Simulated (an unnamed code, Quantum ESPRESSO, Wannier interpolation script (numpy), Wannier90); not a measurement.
# 2H MoBr2 monolayer: anomalous Hall and Nernst conductivities from Wannier functions, part 2 of 3

Wanted: a Wannier model of 2H MoBr2 monolayer with spin–orbit coupling, checked against the run, and its Hall response.

Quantum ESPRESSO and Wannier90; PBE with U = 1 eV on Mo, plane waves, spinors with spin–orbit coupling; Wannier interpolation.

So far. Step 4 (The state with spin–orbit coupling): The run ends ferromagnetic, in the typed pattern.

## 8. Wannier90

Level of this step: PBE+U plane-wave DFT on spinors with spin-orbit coupling, PseudoDojo norm-conserving fully relativistic potentials; Wannier functions (Wannier90).

The subspace is chosen for smoothness across the zone with the frozen states kept; with no localisation steps the functions are the projections of the trial orbitals on that subspace.

w.win

```
num_wann = 28
num_bands = 94
exclude_bands = 1-8
dis_win_max = 20.23
dis_froz_max = 3.39
dis_num_iter = 40
dis_conv_tol = 1e-7
dis_mix_ratio = 0.8
num_iter = 0
conv_tol = 1e-6
conv_window = 4
num_print_cycles = 50
guiding_centres = true
spinors = true
spn_formatted = true
write_u_matrices = true
begin projections
f=0.000000,-0.000000,0.500000:s;d
f=0.333333,0.666667,0.604082:s;p
f=0.333333,0.666667,0.395918:s;p
end projections
begin unit_cell_cart
ang
 3.55631207 0.00000000 0.00000000
 -1.77815604 3.07985660 0.00000000
 0.00000000 0.00000000 16.55000000
end unit_cell_cart
begin atoms_frac
Mo 0.00000000 -0.00000000 0.50000000
Br 0.33333333 0.66666667 0.60408192
Br 0.33333333 0.66666667 0.39591808
end atoms_frac
mp_grid = 5 5 1
begin kpoints
 0.0000000000 0.0000000000 0.0000000000
 0.0000000000 0.2000000000 0.0000000000
 0.0000000000 0.4000000000 0.0000000000
 ... (the rest of the uniform mesh)
end kpoints
```

On the command line:

```bash
> OMP_NUM_THREADS=1 mpirun -n 4 wannier90.x w > wannier90.out
```

The log of the run:

```text
[excerpt: banners, tables of k-points and intermediate centres left out]
                                    SYSTEM
                                    ------
                              Lattice Vectors (Ang)
                    a_1     3.556312   0.000000   0.000000
                    a_2    -1.778156   3.079857   0.000000
                    a_3     0.000000   0.000000  16.550000
                   Unit Cell Volume:     181.27101  (Ang^3)
                        Reciprocal-Space Vectors (Ang^-1)
                    b_1     1.766770   1.020045  -0.000000
                    b_2     0.000000   2.040090   0.000000
                    b_3     0.000000  -0.000000   0.379649
 *----------------------------------------------------------------------------*
 |   Site       Fractional Coordinate          Cartesian Coordinate (Ang)     |
 +----------------------------------------------------------------------------+
 | mo   1   0.00000   0.00000   0.50000   |    0.00000   0.00000   8.27500    |
 | br   1   0.33333   0.66667   0.60408   |   -0.00000   2.05324   9.99756    |
 | br   2   0.33333   0.66667   0.39592   |   -0.00000   2.05324   6.55244    |
 *----------------------------------------------------------------------------*
                                ------------
[... cut ...]
  WF centre and spread   10  ( -0.000004, -0.101942,  8.275000 )     1.70328289
  WF centre and spread   11  ( -0.000000,  0.069204,  8.275000 )     1.41914288
  WF centre and spread   12  ( -0.000003,  0.102565,  8.275000 )     1.70343207
  WF centre and spread   13  ( -0.000016,  2.053247,  9.991814 )     0.94397186
  WF centre and spread   14  ( -0.000016,  2.053247,  9.991319 )     0.95021377
  WF centre and spread   15  ( -0.000002,  2.053239,  9.996015 )     1.69186966
  WF centre and spread   16  ( -0.000005,  2.053240,  9.995849 )     1.66014888
  WF centre and spread   17  (  0.000015,  2.053538,  9.982946 )     1.55163289
  WF centre and spread   18  (  0.000014,  2.053999,  9.993029 )     1.55473024
  WF centre and spread   19  ( -0.000000,  2.052921,  9.982947 )     1.55163159
  WF centre and spread   20  ( -0.000001,  2.052431,  9.993033 )     1.55472212
  WF centre and spread   21  ( -0.000016,  2.053247,  6.558186 )     0.94397186
  WF centre and spread   22  ( -0.000016,  2.053247,  6.558681 )     0.95021377
  WF centre and spread   23  ( -0.000002,  2.053239,  6.553985 )     1.69186967
  WF centre and spread   24  ( -0.000005,  2.053240,  6.554151 )     1.66014889
  WF centre and spread   25  (  0.000015,  2.053538,  6.567054 )     1.55163290
  WF centre and spread   26  (  0.000014,  2.053999,  6.556971 )     1.55473025
  WF centre and spread   27  ( -0.000000,  2.052921,  6.567053 )     1.55163161
  WF centre and spread   28  ( -0.000001,  2.052431,  6.556967 )     1.55472213
  Sum of centres and spreads ( -0.000190, 32.852720,231.700000 )    43.68506626
         Spreads (Ang^2)       Omega I      =    34.506787288
        ================       Omega D      =     0.052334623
                               Omega OD     =     9.125944274
    Final Spread (Ang^2)       Omega Total  =    43.685066186
 Writing checkpoint file w.chk... done
 *---------------------------------------------------------------------------*
 |                               PLOTTING                                    |
 *---------------------------------------------------------------------------*
 *===========================================================================*
 *===========================================================================*
 All done: wannier90 exiting
```

Wannier90's subspace iteration was stopped at its cap, which is common practice; the check of the interpolation is the first test of the model.

Read from the output:

```
gauge-invariant spread : 34.51 Å²
diagonal spread        : 0.05233 Å²
off-diagonal spread    : 9.126 Å²
total spread           : 43.69 Å²
```

## 9. Check of the interpolation

Before any sum the model is held against the path.

w.win

```
(the same file with)
geninterp = true
```

On the command line:

```bash
> OMP_NUM_THREADS=1 postw90.x w > geninterp.out
```

The log of the run:

```text
[excerpt: banners, tables of k-points and intermediate centres left out]
                                    SYSTEM
                                    ------
                              Lattice Vectors (Ang)
                    a_1     3.556312   0.000000   0.000000
                    a_2    -1.778156   3.079857   0.000000
                    a_3     0.000000   0.000000  16.550000
                   Unit Cell Volume:     181.27101  (Ang^3)
                        Reciprocal-Space Vectors (Ang^-1)
                    b_1     1.766770   1.020045  -0.000000
                    b_2     0.000000   2.040090   0.000000
                    b_3     0.000000  -0.000000   0.379649
 *----------------------------------------------------------------------------*
 |   Site       Fractional Coordinate          Cartesian Coordinate (Ang)     |
 +----------------------------------------------------------------------------+
 | mo   1   0.00000   0.00000   0.50000   |    0.00000   0.00000   8.27500    |
 | br   1   0.33333   0.66667   0.60408   |   -0.00000   2.05324   9.99756    |
 | br   2   0.33333   0.66667   0.39592   |   -0.00000   2.05324   6.55244    |
 *----------------------------------------------------------------------------*
 *-------------------------------- POSTW90 -----------------------------------*
 |  Number of Wannier Functions               :                28             |
 |  Number of electrons per state             :                 1             |
 |  Scissor shift applied to conduction bands :             0.000             |
 |  Number of valence bands                   :       not defined             |
 |  Fermi energy (eV)                         :             0.000             |
 |  Output verbosity (1=low, 5=high)          :                 1             |
[... cut ...]
 *----------------------------------------------------------------------------*
 *----------------------------------------------------------------------------*
 *------------------------Generic Band Interpolation--------------------------*
 |  Compute Properties at given k-points      :                 T             |
 |  Calculate band gradients                  :                 F             |
 |  Write data into a single file             :                 T             |
 *----------------------------------------------------------------------------*
 *---------------------------------- K-MESH ----------------------------------*
 +----------------------------------------------------------------------------+
 |                    Distance to Nearest-Neighbour Shells                    |
 |                    ------------------------------------                    |
 |          Shell             Distance (Ang^-1)          Multiplicity         |
 |          -----             -----------------          ------------         |
 +----------------------------------------------------------------------------+
 | The b-vectors are chosen automatically                                     |
 | The following shells are used:                       1,  2                 |
 +----------------------------------------------------------------------------+
 |                        Shell   # Nearest-Neighbours                        |
 |                        -----   --------------------                        |
 |                          1               2                                 |
 |                          2               6                                 |
 +----------------------------------------------------------------------------+
 | Completeness relation is fully satisfied [Eq. (B1), PRB 56, 12847 (1997)]  |
 +----------------------------------------------------------------------------+
 |                  b_k Vectors (Ang^-1) and Weights (Ang^2)                  |
 |                  ----------------------------------------                  |
 |            No.         b_k(x)      b_k(y)      b_k(z)        w_b           |
 |            ---        --------------------------------     --------        |
 +----------------------------------------------------------------------------+
 |                           b_k Directions (Ang^-1)                          |
 |                           -----------------------                          |
 |            No.           x           y           z                         |
 |            ---        --------------------------------                     |
 +----------------------------------------------------------------------------+
 Reading restart information from file w.chk :
 written on   at 20:34:20 ... done
 *---------------------------------------------------------------------------*
 |                      Generic Band Interpolation routines                  |
 *---------------------------------------------------------------------------*
 |                                All done.                                  |
 *---------------------------------------------------------------------------*
 *===========================================================================*
 *===========================================================================*
 All done: postw90 exiting
```

Wannier model against the run's bands. Electronic bands along the path, in eV, zero at the Fermi level; # counts the bands kept:

| point | #11 | #12 | #13 | #14 | #15 | #16 | #17 | #18 |
| --- | --- | --- | --- | --- | --- | --- | --- | --- |
| Γ | -2.20 | -0.77 | -0.53 | -0.48 | -0.09 | 0.12 | 0.76 | 0.93 |
| halfway | -2.60 | -1.01 | -0.66 | -0.60 | 0.19 | 0.67 | 0.91 | 1.00 |
| M | -2.48 | -1.06 | -0.47 | -0.30 | 0.83 | 1.00 | 1.49 | 1.60 |
| halfway | -2.20 | -0.72 | -0.69 | -0.10 | 0.76 | 1.04 | 1.19 | 1.60 |
| K | -1.84 | -1.06 | -0.24 | 0.12 | 0.59 | 0.84 | 1.28 | 1.46 |
| halfway | -2.55 | -0.95 | -0.79 | -0.45 | 0.24 | 0.78 | 0.85 | 0.99 |
| Γ | -2.20 | -0.77 | -0.53 | -0.48 | -0.09 | 0.12 | 0.76 | 0.93 |

The same for DFT:

| point | #11 | #12 | #13 | #14 | #15 | #16 | #17 | #18 |
| --- | --- | --- | --- | --- | --- | --- | --- | --- |
| Γ | -2.20 | -0.77 | -0.53 | -0.48 | -0.09 | 0.12 | 0.76 | 0.93 |
| M | -2.54 | -1.15 | -0.47 | -0.28 | 0.83 | 1.04 | 1.52 | 1.59 |
| K | -1.82 | -1.08 | -0.21 | 0.15 | 0.55 | 0.80 | 1.28 | 1.46 |
| Γ | -2.20 | -0.77 | -0.53 | -0.48 | -0.09 | 0.12 | 0.76 | 0.93 |

Numbers from this step:

- miss along the path near the Fermi energy, r.m.s.: 0.0185 eV
- miss along the path near the Fermi energy, largest: 0.0912 eV

## 10. Hall conductivity by postw90

postw90 sums the same curvature point by point at zero temperature, here on a coarse mesh as a check of size and sign.

w.win

```
(the same file with)
berry = true
berry_task = ahc
berry_kmesh = 50 50 1
berry_curv_adpt_kmesh = 3
berry_curv_adpt_kmesh_thresh = 200
fermi_energy_min = 0.4342
fermi_energy_max = 2.4342
fermi_energy_step = 0.1
```

On the command line:

```bash
> OMP_NUM_THREADS=1 mpirun -n 4 postw90.x w > ahc.out
```

The log of the run:

```text
[excerpt: banners, tables of k-points and intermediate centres left out]
                                    SYSTEM
                                    ------
                              Lattice Vectors (Ang)
                    a_1     3.556312   0.000000   0.000000
                    a_2    -1.778156   3.079857   0.000000
                    a_3     0.000000   0.000000  16.550000
                   Unit Cell Volume:     181.27101  (Ang^3)
                        Reciprocal-Space Vectors (Ang^-1)
                    b_1     1.766770   1.020045  -0.000000
                    b_2     0.000000   2.040090   0.000000
                    b_3     0.000000  -0.000000   0.379649
 *----------------------------------------------------------------------------*
 |   Site       Fractional Coordinate          Cartesian Coordinate (Ang)     |
 +----------------------------------------------------------------------------+
 | mo   1   0.00000   0.00000   0.50000   |    0.00000   0.00000   8.27500    |
 | br   1   0.33333   0.66667   0.60408   |   -0.00000   2.05324   9.99756    |
 | br   2   0.33333   0.66667   0.39592   |   -0.00000   2.05324   6.55244    |
 *----------------------------------------------------------------------------*
 *-------------------------------- POSTW90 -----------------------------------*
 |  Number of Wannier Functions               :                28             |
 |  Number of electrons per state             :                 1             |
 |  Scissor shift applied to conduction bands :             0.000             |
 |  Number of valence bands                   :       not defined             |
 |  Fermi energy     :      21 steps from    0.434 to    2.434 eV             |
 |  Output verbosity (1=low, 5=high)          :                 1             |
[... cut ...]
 ==========    -0.0000    -0.0000   -18.7860
 Fermi energy (ev):    1.4342
  Points triggering refinement:    0( 0.00%)
 AHC (S/cm)       x          y          z
 ==========    -0.0000    -0.0000  -155.8506
 Fermi energy (ev):    1.5342
  Points triggering refinement:    0( 0.00%)
 AHC (S/cm)       x          y          z
 ==========     0.0000    -0.0000  -194.6739
 Fermi energy (ev):    1.6342
  Points triggering refinement:    0( 0.00%)
 AHC (S/cm)       x          y          z
 ==========     0.0000    -0.0000  -130.2943
 Fermi energy (ev):    1.7342
  Points triggering refinement:    0( 0.00%)
 AHC (S/cm)       x          y          z
 ==========    -0.0000    -0.0000   -89.6777
 Fermi energy (ev):    1.8342
  Points triggering refinement:    0( 0.00%)
 AHC (S/cm)       x          y          z
 ==========    -0.0000    -0.0000   -68.9235
 Fermi energy (ev):    1.9342
  Points triggering refinement:    0( 0.00%)
 AHC (S/cm)       x          y          z
 ==========    -0.0000     0.0000   -71.1643
 Fermi energy (ev):    2.0342
  Points triggering refinement:    0( 0.00%)
 AHC (S/cm)       x          y          z
 ==========    -0.0000     0.0000   -81.1304
 Fermi energy (ev):    2.1342
  Points triggering refinement:    0( 0.00%)
 AHC (S/cm)       x          y          z
 ==========    -0.0000     0.0000  -167.4994
 Fermi energy (ev):    2.2342
  Points triggering refinement:    0( 0.00%)
 AHC (S/cm)       x          y          z
 ==========     0.0000    -0.0000  -258.6569
 Fermi energy (ev):    2.3342
  Points triggering refinement:    4( 0.16%)
 AHC (S/cm)       x          y          z
 ==========     0.0000    -0.0000  -529.7920
 Fermi energy (ev):    2.4342
  Points triggering refinement:    3( 0.12%)
 AHC (S/cm)       x          y          z
 ==========     0.0000    -0.0000  -135.1223
 *===========================================================================*
 *===========================================================================*
 All done: postw90 exiting
```

T = 0 K, mesh [50, 50, 1]. Anomalous Hall conductivity, xy against shift of the Fermi energy, zero at the Fermi energy typed for the model:

| shift of the Fermi energy (eV) | anomalous Hall conductivity, xy (e²/h) |
| --- | --- |
| -1.000 | -0.005 |
| -0.900 | -0.069 |
| -0.800 | -0.042 |
| -0.700 | -0.272 |
| -0.600 | -1.69 |
| -0.500 | -0.987 |
| -0.400 | -0.857 |
| -0.300 | -0.192 |
| -0.200 | -0.15 |
| -0.100 | -0.08 |
| 0.000 | -0.666 |
| 0.100 | -0.832 |
| 0.200 | -0.557 |
| 0.300 | -0.383 |
| 0.400 | -0.294 |
| 0.500 | -0.304 |
| 0.600 | -0.346 |
| 0.700 | -0.716 |
| 0.800 | -1.10 |
| 0.900 | -2.26 |
| 1.000 | -0.577 |

The scan is centred on the Fermi energy typed for the model. At zero temperature and on this coarse mesh it is a rough check: at zero shift it gives -0.666 against -0.605 from the script's dense sum.

(Part 2 of 3 ends here.)

[Logs and program files are shortened in this print: banners, set-up blocks, solver, clock and traceback lines can be left out without a mark of their own.]

[Logs are printed without paths, hosts, clocks, repeated set-up lines and the standing remarks that a program may print on its own settings, such as how far it seeks lower states.]

[Hosts, paths, dates, database ids (printed as entryN), source tags and the programs' standing remarks are cut or masked in the printed files.]

[Where a cell is said to come from a database of computed structures, the database is the Materials Project.]

[Lattice constants of own cells that a recipe calls measured were typed without a cited source.]

[This study's Quantum ESPRESSO runs used version 7.5.]
